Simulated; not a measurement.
**Quasiparticle gap of BP (honeycomb multilayer)**

Aim: the quasiparticle gap of BP (honeycomb multilayer), starting from PBE.

Main program and level: unnamed code; PBE, then G0W0 on it, plane waves, PAW.

### 1. The starting structure

The cell holds 4 atoms: 2 B and 2 P. Cell: a = 3.203 Å, b = 3.203 Å, c = 31.000 Å, α = 90.0°, β = 90.0°, γ = 120.0°. Regions: layer 1 (BP-hc), 2 atoms (1 B and 1 P); layer 2 (BP-hc), 2 atoms (1 B and 1 P). Vacuum lies along c.

The structure was relaxed with PBE-D3(BJ). The runs that relaxed it are not among those shown. The Coulomb interaction is cut off across the vacuum.

### 2. Bands along the symmetry lines

The cheap functional maps the bands first; the places of the edges decide which points the dearer methods must see.

This step: DFT, PBE, plane waves, PAW; PAW set soft_1.

input.yaml reads:

```yaml
crystal:
  lattice:
    - [3.2027744844, 0.0, 0.0]
    - [-1.6013872422, 2.7736840661, 0.0]
    - [0.0, 0.0, 31.0]
  atoms:
    - { symbol: B, position: [0.3333333333, 0.6666666667, 0.4371871461] }
    - { symbol: P, position: [0.6666666667, 0.3333333333, 0.4372109159] }
    - { symbol: B, position: [0.6666666667, 0.3333333333, 0.5628128539] }
    - { symbol: P, position: [0.3333333333, 0.6666666667, 0.5627890841] }
  periodic: [true, true, false]
kpoints:
  mp_grid: { grid: [9, 9, 1] }
  band_path:
    path:
      - [0, 0, 0]
      - [0.5, 0, 0]
      - [0.3333333333333, 0.3333333333333, 0]
      - [0, 0, 0]
    npoints: 10
hamiltonian:
  xc: pbe
  pseudopotentials: { kind: paw, paw: { folder: soft_1 } }
scf:
  occupations: { method: fermi_dirac, width: 0.02 }
  n_extra_bands: 5
output:
  eigenvalues: true
  write_density: true
  write_potential: true
  elf: true
  volumetric_format: npy
```

Started as:

```bash
> dft run input.yaml --threads 8 --pin off --max-ram 17510MiB --backend cpu --events-out ev --progress --plain --runs-dir out
```

Numbers of over 12 decimals in the logs are rounded to 6 here.

The program printed:

```text
scf.n_extra_bands = 5 over 8 filled bands (N_el = 16.0): the run solves 13 bands
Engine: dft, aarch64-unknown-linux-gnu
Pseudopotentials: kind: paw
Pseudopotential: B, paw, valence charge 3, recommended cutoff 420 eV (normal), soft_1/B.paw
Pseudopotential: P, paw, valence charge 5, recommended cutoff 420 eV (normal), soft_1/P.paw
Functional definition: PBE
  parameter kappa = 0.804
  parameter beta = 0.066725
  exchange = pbe_x(kappa = kappa, mu = beta*pi^2/3)
  correlation = pbe_c(beta = beta)
Crystal: 4 atoms, lattice volume = 275.388 Å³
Basis set: ecut = 420 eV, 5455 PW (Γ)
Bands: 13, of which v1, the nominal top of the filled ones, is band 8 counted from 1 (7 counted from 0)
Symmetry: 12 space group operations
Space group: P-3m1 (ITA 164), of the structure as read, at distance tolerance 6.5e-5 Å
k-points: 12 of 81
Non-local potential: B, projectors of the file, l = 0: 2, l = 1: 2, l = 2: 1
Non-local potential: P, projectors of the file, l = 0: 2, l = 1: 2, l = 2: 1
PAW form: soft (Blöchl's): semilocal exchange-correlation on the pseudo side does not see the compensation charge
PAW one-centre angular grid: B, 110 points (default); XC on 64 Gauss nodes
PAW one-centre angular grid: P, 110 points (default); XC on 64 Gauss nodes
Initial density: superposition of atomic densities (neutral atoms: chi_scale 0, normalization atom)
Initial wavefunctions: pseudopotential atomic-orbital guess
Functional: x = pbe(κ = 0.804, μ = 0.219515), c = pbe(β = 0.066725)
SCF iter   1: F=—  HF=-1824.974912 eV  |F-HF|=—  |Δ(HF+E_count)|=         —  Δρ=3.88e-2  dr2=5.00e0  ethr=3.10e-3  ⟨swp⟩=14.0  Hψ=1934  notcnv=0
preconditioner: auto → none  [insulator: Δε(μ)=0.638 eV  Ē_g=10.717 eV  σ=0.020 eV  W_gap=1.00  n_scr=16 (ndim 8)  ℏωp=9.0 eV  f_vac=0.710  D(μ)=0.00/eV (n_scr^D=0)  ε∞_Penn≈1.7]
SCF iter   2: F=—  HF=-1823.498795 eV  |F-HF|=—  |Δ(HF+E_count)|=    1.48e0  Δρ=1.56e-2  dr2=6.10e-1  ethr=3.10e-3  ⟨swp⟩=5.4  Hψ=553  notcnv=0  defer=11
SCF iter   3: F=—  HF=-1823.347198 eV  |F-HF|=—  |Δ(HF+E_count)|=   1.52e-1  Δρ=6.14e-3  dr2=6.29e-2  ethr=3.10e-3  ⟨swp⟩=3.2  Hψ=382  notcnv=0  defer=11
SCF iter   4: F=—  HF=-1823.339040 eV  |F-HF|=—  |Δ(HF+E_count)|=   8.16e-3  Δρ=2.72e-3  dr2=1.55e-2  ethr=3.93e-4  ⟨swp⟩=3.8  Hψ=318  notcnv=0  defer=11
SCF iter   5: F=—  HF=-1823.337445 eV  |F-HF|=—  |Δ(HF+E_count)|=   1.59e-3  Δρ=8.07e-4  dr2=5.87e-3  ethr=9.72e-5  ⟨swp⟩=4.2  Hψ=368  notcnv=0  defer=11
SCF iter   6: F=—  HF=-1823.336180 eV  |F-HF|=—  |Δ(HF+E_count)|=   1.26e-3  Δρ=1.00e-4  dr2=4.17e-5  ethr=3.67e-5  ⟨swp⟩=3.5  Hψ=304  notcnv=0  defer=11
SCF iter   7: F=—  HF=-1823.336183 eV  |F-HF|=—  |Δ(HF+E_count)|=   3.29e-6  Δρ=2.73e-5  dr2=2.43e-6  ethr=2.60e-7  ⟨swp⟩=3.9  Hψ=410  notcnv=0  defer=11
SCF iter   8: F=-1823.336184 eV  HF=-1823.336184 eV  |F-HF|=1.48e-8  |Δ(HF+E_count)|=   9.81e-7  Δρ=5.06e-6  dr2=8.12e-8  ethr=6.25e-10  ⟨swp⟩=14.1  Hψ=1361  notcnv=0
SCF 1 converged in 8 iterations: F = -1823.336184 eV  dr2 = 8.12e-8
  greatest PAW one-centre occupation: 0.768 electrons in one spin orbital (limit 2), on the P atom at site 3 (counted from 0), in its partial waves of l = 0
NSCF: frozen V_eff on 31 k-points
WARN: The output density's exchange-correlation potential varies sharply where the density is thin. Do not read a vacuum level from v_tot or v_xc, or from such a field of the output density. On a cell that repeats whose density bears no net charge and no dipole along the vacuum's axis use v_es (v_loc + v_h of the components); under efield.dipole_correction with no amplitude use v_es + v_field, which holds any externa [...]
SCF converged after 8 iterations
Free energy (F): -1823.336184 eV
Harris-Foulkes:  -1823.336184 eV  (|F-HF|=1.48e-8)
Internal energy: -1823.336184 eV  (E = F + TS)
E sigma→0 (E₀):  -1823.336184 eV
Fermi energy:    -4.703585 eV
--- Per-component energies (eV) ---
  E_band       = -178.854409
  E_kinetic    = 235.883703
  E_local      = -14463.647747  (includes V_loc(G=0)·N_el)
  E_nonlocal   = 81.514590
  E_hartree    = 7092.757558
  E_xc         = -210.338277
  E_vxc        = -197.480195  (∫ρ·V_xc dr)
  E_paw        = -1272.839546  (= ΣΔE_a)
  E_vpaw       = -20.630547  (= ΣTr[D̂ρ^β])
  E_aug_tail   = 0.000011  (compensation charges beyond the density's cutoff)
  E_ewald      = 6713.333525
  E_smearing   = -0.000000  (= −TS)
  E_closure    = -0.000000  (closes the sum)
  Σ components = -1823.336184   (vs F -1823.336184, Δ=0.00e0)
--- Band table (eV; the first three rows and the last of 12) ---
  k-point 0: bands = [... 4 lower, -6.8110, -6.8110, -6.7770, -6.7770, -1.4216 (-1.4217°), -0.6639, -0.4963, -0.4963, ... 1 higher]
  k-point 1: bands = [... 4 lower, -7.7242, -7.6755, -7.1594, -7.1221, -1.2359 (-1.2359°), -0.8323 (-0.8323°), -0.7299 (-0.7299°), -0.3955, ... 1 higher]
  k-point 2: bands = [... 4 lower, -8.9568, -8.0558, -7.8488, -7.8067, -1.4951, -1.3709, -0.4520 (-0.4521°), 0.2358, ... 1 higher]
  k-point 11: bands = [... 4 lower, -11.4881, -11.4021, -5.2739, -5.2739, -4.1285, -4.1285, 0.5606, 1.9132, ... 1 higher]
  ° read free of the cell's end (the report's vacuum.weakly_bound_levels)
```

Run time: 1.4 s. Hardware: 8 threads of Arm Neoverse V1, shared host; peak memory 0.57 GiB; 8.8 s of CPU time.

Reading the cycles: dr2 is the Hartree energy of the density residual (eV), the measure of convergence; HF is the Harris–Foulkes estimate of the energy, which meets the free energy F at convergence.

Numbers from this step:

| Item | Value |
| --- | --- |
| filled bands | 8 |
| gap | 0.8746 eV |
| valence top at | k = (0.350, 0.300, 0.000) |
| conduction bottom at | k = (0.367, 0.267, 0.000) |
| least direct gap | 0.8870 eV |
| cell height | 31 Å |
| thickness between outer atoms | 3.894 Å |
| ionisation potential (top face) | 5.147 eV |
| electron affinity (top face) | 4.272 eV |

The gap is indirect, with the least direct gap 0.012 eV higher.

The electronic bands at the labelled points (eV, zero at the top of the highest nominally filled band; v1 is the highest filled band, c1 the lowest empty one):

| point | v4 | v3 | v2 | v1 | c1 | c2 | c3 | c4 |
| --- | --- | --- | --- | --- | --- | --- | --- | --- |
| Γ | -1.66 | -1.66 | -1.63 | -1.63 | 3.73 | 4.48 | 4.65 | 4.65 |
| halfway | -3.60 | -2.87 | -2.83 | -2.70 | 3.50 | 3.64 | 4.83 | 4.92 |
| M | -3.67 | -3.62 | -1.43 | -0.69 | 1.05 | 1.89 | 2.79 | 2.96 |
| halfway | -5.05 | -4.98 | -1.08 | -0.38 | 1.02 | 1.77 | 4.79 | 4.94 |
| K | -6.34 | -6.25 | -0.13 | -0.13 | 1.02 | 1.02 | 5.71 | 7.06 |
| halfway | -3.83 | -3.77 | -3.26 | -2.38 | 4.25 | 4.76 | 4.92 | 4.97 |
| Γ | -1.66 | -1.66 | -1.63 | -1.63 | 3.73 | 4.48 | 4.65 | 4.65 |

Electrostatic potential energy in the ca plane at fractional y = 0.333, with atoms of P and B within 0.2 Å of it. With pseudopotentials it is smooth inside the atoms' cores, unlike the true potential.

Ten even steps from '0' (-46 eV) to '9' (0 eV), each cell a mean:
```
99999999999999999999853479999998767899999999
99999999999999999998500038999997203799999999
99999999999999999998400027999985001699999999
99999999999999999998610048999997314799999999
99999999999999999999864579999998767899999999
99999999999999999999988889999998777899999999
99999999999999999999988899999998767899999999
99999999999999999999987889999998778899999999
```
Columns run along c (16.0 Å, from fractional 0.18 to 0.70 of the cell; values clipped at the 3rd and 97th percentile), rows up along a (3.2 Å). Atoms in or near the plane, at fractional coordinates: P at (0.44, 0.67), B at (0.56, 0.67).

ELF in the ca plane at fractional y = 0.333, with atoms of P and B within 0.2 Å of it. It is the smooth field of the valence electrons, not physical close to the nuclei.

Ten even steps from '0' (0.00) to '9' (0.81), each cell a mean:
```
00000000000000001257999998500268999853100000
00000000000000002479962489710256535653100000
00000000000000002589930179710244101543100000
00000000000000001479973599610257656653100000
00000000000000000247999998400268999863100000
00000000000000000024688875200257888753100000
00000000000000000012466653100256666653100000
00000000000000000124789875200258898753100000
```
Columns run along c (16.0 Å, from fractional 0.18 to 0.70 of the cell), rows up along a (3.2 Å). Atoms in or near the plane, at fractional coordinates: P at (0.44, 0.67), B at (0.56, 0.67).

### 3. G0W0 on the 6×6×1 mesh

Now the one-shot GW correction: screening in the RPA, then the self-energy of the levels asked for. This step takes PAW set soft_1 files.

This step: G0W0 on PBE, plane waves, PAW; PAW set soft_1.

input.yaml, the sections that differ from step 2:

```yaml
kpoints:
  mp_grid: { grid: [6, 6, 1] }
scf:
  occupations: { method: fixed }
  convergence: { dr2_threshold: 1.0e-10 }
gw:
  n_empty_bands: 327
  ecut_chi: 65.0
  qp_bands: [v2, c2]
  qp_kpoints: band_edges
  screening: { model: contour_deformation }
# crystal, hamiltonian: as in step 2
# output: removed
```

The program printed:

```text
[...]
Crystal: 4 atoms, lattice volume = 275.388 Å³
Basis set: ecut = 420 eV, 5455 PW (Γ)
Bands: 12, of which v1, the nominal top of the filled ones, is band 8 counted from 1 (7 counted from 0)
[... 1 set-up line as in the run before ...]
[...]
k-points: 7 of 36
[...]
SCF iter   1: F=—  HF=-1824.961288 eV  |F-HF|=—  |Δ(HF+E_count)|=         —  Δρ=3.88e-2  dr2=4.99e0  ethr=3.10e-3  ⟨swp⟩=7.6  Hψ=681  notcnv=0  defer=11
[...]
SCF iter  10: F=-1823.329278 eV  HF=-1823.329278 eV  |F-HF|=2.34e-11  |Δ(HF+E_count)|=  4.61e-10  Δρ=1.23e-7  dr2=4.32e-11  ethr=1.00e-12  ⟨swp⟩=11.9  Hψ=755  notcnv=0
SCF 1 converged in 10 iterations: F = -1823.329278 eV  dr2 = 4.32e-11
[...]
NSCF: frozen V_eff on 7 k-points
G₀W₀ screening: q 1/7
[... further progress lines ...]
SCF converged after 10 iterations
Free energy (F): -1823.329278 eV
[...]
Internal energy: -1823.329278 eV  (E = F + TS)
E sigma→0 (E₀):  -1823.329278 eV
Fermi energy:    -5.267416 eV
[...]
--- Band table (eV; the first three rows and the last of 7) ---
  k-point 0: bands = [... 4 lower, -6.8057, -6.8057, -6.7718, -6.7718, -1.4188 (-1.4189°), -0.6632, -0.4913, -0.4913]
  k-point 1: bands = [... 4 lower, -8.5615, -8.3932, -7.4901, -7.4503, -1.2166 (-1.2166°), -1.0901 (-1.0901°), -0.7749, -0.1130]
  k-point 2: bands = [... 4 lower, -8.4430, -8.3977, -7.9724, -7.1114, -2.0381, -1.9467, -1.8662, -1.2296]
  k-point 6: bands = [... 4 lower, -11.4828, -11.3970, -5.2674, -5.2674, -4.1230, -4.1230, 0.5679, 1.9171]
  ° read free of the cell's end (the report's vacuum.weakly_bound_levels)
--- G₀W₀: contour deformation, 6 samples at zero and on the imaginary axis and 1 off it, 36 q-points, 327 empty bands' worth ---
  eigenvalues of the whole cell's RPA ε∞ on this k-mesh (on a slab, of 1 + 4πα/V) = 1.1862, 4.8997, 4.8997; static W/v taken at q = 0 is 0.406190
  bands read: the sum over 335 bands ends inside a degenerate multiplet in 1 slot, whose members it reads at an even weight; the widest, k=6: bands 335 to 336 (counted from 1) at 1/2 each
  gw.qp_kpoints: band_edges: 5 of 7 stored k-points solved, in 2 passes; an edge of the gap read off the rows below is read off those points alone
    valence top: of the k-points left out ik 2 came nearest to being solved in a further pass, in band 8 (counted from 1, as in the quasiparticle table): it holds the edge there only if its correction is more favourable than any solved in that band by at least 1.844 eV; those differ by 0.067 eV
    conduction bottom: of the k-points left out ik 2 came nearest to being solved in a further pass, in band 10 (counted from 1, as in the quasiparticle table): it holds the edge there only if its correction is more favourable than any solved in that band by at least 1.834 eV; those differ by 0.634 eV
    ik  band        ε_KS         Σx   Σc(E_QP)       V_xc       Z   E_QP_lin       E_QP  E_QP is
     0     7     -6.7718   -17.8015     2.3545   -15.1875  0.6734    -7.0370    -7.0313  root
     0     8     -6.7718   -17.8015     2.3545   -15.1875  0.6734    -7.0370    -7.0313  root
     0     9     -1.4188    -2.4141    -2.9073    -5.3498  0.7464    -1.3904    -1.3904  root
     0    10     -0.6632    -1.2495    -2.0994    -3.3340  0.7609    -0.6780    -0.6780  root
     1     7     -7.4901   -17.7572     2.5711   -14.8989  0.6616    -7.7855    -7.7774  root
     1     8     -7.4503   -17.7866     2.5554   -14.9471  0.6632    -7.7422    -7.7344  root
     1     9     -1.2166    -6.7042    -4.3368   -11.6103  0.6797    -0.6113    -0.6473  root
     1    10     -1.0901    -7.3384    -4.5435   -12.5008  0.6695    -0.4229    -0.4712  root
     3     7     -6.5730   -13.5502     1.5576   -11.7040  0.6326    -6.8826    -6.8615  root
     3     8     -5.8359   -13.9346     1.1930   -12.4683  0.6649    -6.1154    -6.1091  root
     3     9     -4.0862    -6.9347    -3.2794   -10.5192  0.6878    -3.7737    -3.7811  root
     3    10     -3.2489    -7.4520    -3.6467   -11.4267  0.6279    -2.9057    -2.9208  root
     5     7     -6.7731   -13.3636     1.6189   -11.4735  0.6106    -7.0667    -7.0443  root
     5     8     -5.9851   -13.6603     1.1286   -12.2614  0.6631    -6.2617    -6.2554  root
     5     9     -3.4656    -7.3901    -3.4742   -11.2140  0.6742    -3.1044    -3.1159  root
     5    10     -2.7310    -7.7301    -3.9210   -11.9971  0.6273    -2.3498    -2.3851  root
     6     7     -5.2674   -13.1043     0.5201   -12.3669  0.6747    -5.4882    -5.4847  root
     6     8     -5.2674   -13.1043     0.5201   -12.3669  0.6747    -5.4882    -5.4847  root
     6     9     -4.1230    -8.1814    -2.9875   -11.4968  0.6762    -3.7865    -3.7952  root
     6    10     -4.1230    -8.1814    -2.9875   -11.4968  0.6762    -3.7865    -3.7952  root
```

Elapsed: 25 s, on 8 threads; peak memory 2.5 GiB; 3.1 min of CPU time.

Numbers from this step:

```yaml
bands_summed: 335
plane_waves_in_the_screening_matrix: 329
q_points_in_the_mesh: 36
g0w0_gap_on_the_mesh: 1.690 eV
k_of_the_valence_top: 0.3333, 0.3333, 0
k_of_the_conduction_bottom: 0.3333, 0.3333, 0
starting_gap_on_the_mesh: 1.144 eV
z_at_the_valence_top: 0.6747
z_at_the_conduction_bottom: 0.6762
least_direct_g0w0_gap_on_the_computed_points: 1.690 eV
```

The gap on the mesh goes from 1.14 eV to 1.69 eV, a correction of +0.55 eV. Between the two edge states, bare exchange in place of the xc potential would open the gap by 4.05 eV, and correlation takes back 3.51 eV. The start differs from the 0.87 eV found before because this mesh misses an edge.

Limits: finite bands, cutoff and mesh; coarse mesh for a sheet. v1 is the top filled band, c1 the lowest empty one. Levels before and after the correction, in eV, zero at the valence-band top of each column:

|  | conduction bottom | valence top |
| --- | --- | --- |
| Kohn-Sham | 1.14 | 0.00 |
| G0W0 | 1.69 | 0.00 |

|  | level | occupation | energy (eV) |
| --- | --- | --- | --- |
| Kohn-Sham | (0.333 0.333 0) v2-v1 | 2 | 0.000 |
| Kohn-Sham | (0.333 0.333 0) c1-c2 | 0 | 1.144 |
| G0W0 | (0.333 0.333 0) v2-v1 | 2 | 0.000 |
| G0W0 | (0.333 0.333 0) c1-c2 | 0 | 1.690 |

How the two edges are built up, in eV (the quasiparticle level is the starting level plus Σx plus Σc less Vxc):

| run | edge | start | Σx | Σc | Vxc | Z | QP |
| --- | --- | --- | --- | --- | --- | --- | --- |
| G0W0 | valence top | -5.27 | -13.10 | 0.52 | -12.37 | 0.67 | -5.48 |
| G0W0 | conduction bottom | -4.12 | -8.18 | -2.99 | -11.50 | 0.68 | -3.80 |

### 4. Outcome

* PBE gap: 0.87 eV, indirect (only 12 meV under the direct gap)
* G0W0 gap on the mesh: 1.69 eV, from k = (0.333, 0.333, 0.000) to k = (0.333, 0.333, 0.000)
* GW settings: 6×6×1 mesh, 327 empty bands, screening to 65 eV, PAW set soft_1 files
* known limits: not at the basis limit; coarse mesh for a sheet

**Reading.** The starting gap on the GW mesh lies 0.27 eV above that of the first step, which used other files or more points, so the gap over the zone is lower by roughly that much. The correction moves the gap on the mesh from 1.14 eV to 1.69 eV (+0.55 eV): the valence edge shifts by −0.22 eV and the conduction edge by +0.33 eV on the run's own scale; in a sheet such absolute shifts are far from their band limit. Z is 0.67 and 0.68 at the edges. The GW step took 25 s, about 19 times the 1.4 s of the PBE step. Bands and cutoff are finite, so the gap is not at the basis limit. The miss can reach some tenths of an eV and take either sign; the mesh is an error of its own. The mesh in the plane is coarse for a sheet; gap and any exciton binding can still move on denser ones.

[Paths, hosts, dates, memory and timing lines, banners, echoed tables and standing remarks are left out of the program output.]

[Logs are printed without paths, hosts, clocks, repeated set-up lines and the standing remarks that a program may print on its own settings, such as how far it seeks lower states.]

[Runs of the session that timed out or met a known fault of the program may be left out.]

[Cells called generated may have been cut or substituted from an entry of the Crystallography Open Database or the Materials Project.]

[Hosts, paths, dates, database ids (printed as entryN), source tags and the programs' standing remarks are cut or masked in the printed files.]
